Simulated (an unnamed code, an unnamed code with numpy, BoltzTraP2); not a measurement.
## KLaSe2 (invented, started as CuAu-ordered zincblende): |S| of electrons against n = N_ionised, fitted and tested on a withheld row

System: KLaSe2 (invented, started as CuAu-ordered zincblende), 1 K, 1 La and 2 Se in the cell, space group P-4m2. Cell as run: a = 4.667, b = 4.667, c = 7.676 Å, angles 90.0, 90.0, 90.0°, 4 atoms. From the study “KLaSe2 (invented, started as CuAu-ordered zincblende): polar coupling, polarons and model mobilities”.

Method: DFT PBEsol, scalar-relativistic, plane waves, PAW (unnamed code). Settings shared by all rows: cutoff 420 eV. The relaxation-time mobilities include in-scattering, computed again from the inputs after a first pass without it. The continuum model cannot tell whether a carrier traps itself on a few atoms, as holes do in many halides and oxides. Two models stand side by side: the polaron model dresses the carrier and counts polar modes alone, while the relaxation-time model keeps the bare mass and adds acoustic and impurity scattering, so their mobilities need not agree. Hellwarth's formula also reads low where kT is well under the phonon energy, by about 3kT/2ħω. These are closed-form models on parabolic, isotropic bands, good for trends.

Parabolic valleys; elastic rates added, polar scattering with in-scattering (Rode's ladder).

Computed values, one withheld:

```tsv
n = N_ionised (cm⁻³)	|S| of electrons (μV/K)
1.000e15	1003
1.000e16	806
1.000e17	?
1.000e18	428
1.000e19	243
1.000e20	89
```

What |S| of electrons should the row at n = N_ionised = 1.000e17 cm⁻³ hold? Fit a suitable law to the other rows.

**Law.** For a non-degenerate semiconductor the Seebeck coefficient moves by (k/e) ln 10 = 198 μV/K for each decade of carriers, a straight line in log10 n. Only rows with |S| over 200 μV/K (a picked bound, near the onset of degeneracy) and past any maximum of |S| are used. In symbols, S = c0 + c1 log10 n, with |S| of electrons in μV/K.

**Fit.** Least squares on 4 rows: the means are 17 for log10 n and 620 for the value; the sums about the means are Sxx = 10 and Sxy = -1898. So c1 = Sxy/Sxx = -189.8 and c0 = 620 − c1 × 17 = 3846.6.

```tsv
n = N_ionised (cm⁻³)	log10 n	computed	fit	computed − fit
1.000e15	15	1003	999.6	3.4
1.000e16	16	806	809.8	-3.8
1.000e18	18	428	430.2	-2.2
1.000e19	19	243	240.4	2.6
```

The slope is -190 μV/K a decade, 96 % of the non-degenerate 198.

**Prediction.** At n = N_ionised = 1.000e17 cm⁻³, log10 n = 17, so the law predicts 620.0 μV/K. The computed value is 613 μV/K, 7.0 below the prediction (1.1 % of it). The row lies between fitted rows, so this is an interpolation. The miss is 2.3 times the rms residual of the fit, 3.1.

Measured cost of this study's runs, whether or not they are used above (PBEsol, KLaSe2, 4 atoms), all on 2 threads of AMD EPYC 9R45 (Zen 5), shared host:

| program | run | k-mesh | cutoff | dense mesh | runs | wall time |
| --- | --- | --- | --- | --- | --- | --- |
| unnamed code | SCF | 4×4×4 | 420 eV | – | 1 | 2.3 s |
| unnamed code | cell relaxation | 4×4×4 | 420 eV | – | 1 | 14 s |
| unnamed code | cell relaxation | 6×6×4 | 420 eV | – | 2 | 5.1 to 15 s each |
| unnamed code | SCF | 6×6×4 | 420 eV | – | 1 | 2.1 s |
| unnamed code | SCF, dense-mesh levels and bands, from a saved state | 6×6×4 | 420 eV | 12×12×8 | 1 | 10 s |
| unnamed code | SCF and states at listed k-points, from a saved state | 6×6×4 | 420 eV | – | 3 | 2.7 to 12 s each |
| BoltzTraP2 | BoltzTraP2 interpolation and integration | – | – | 12×12×8 | 1 | 2.9 s |
| unnamed code | relaxation of atoms and states at listed k-points | 6×6×4 | 420 eV | – | 6 | 7.2 to 14 s each |
| unnamed code | relaxation of atoms | 6×6×4 | 420 eV | – | 1 | 8.7 s |
| unnamed code | DFPT phonons | 6×6×4 | 420 eV | – | 1 | 76 s |

[Launcher and loader lines and one remark on files are left out of these logs.]

[Logs are printed without paths, hosts, clocks, repeated set-up lines and the standing remarks that a program may print on its own settings, such as how far it seeks lower states.]

[Hosts, paths, dates, database ids (printed as entryN), source tags and the programs' standing remarks are cut or masked in the printed files.]
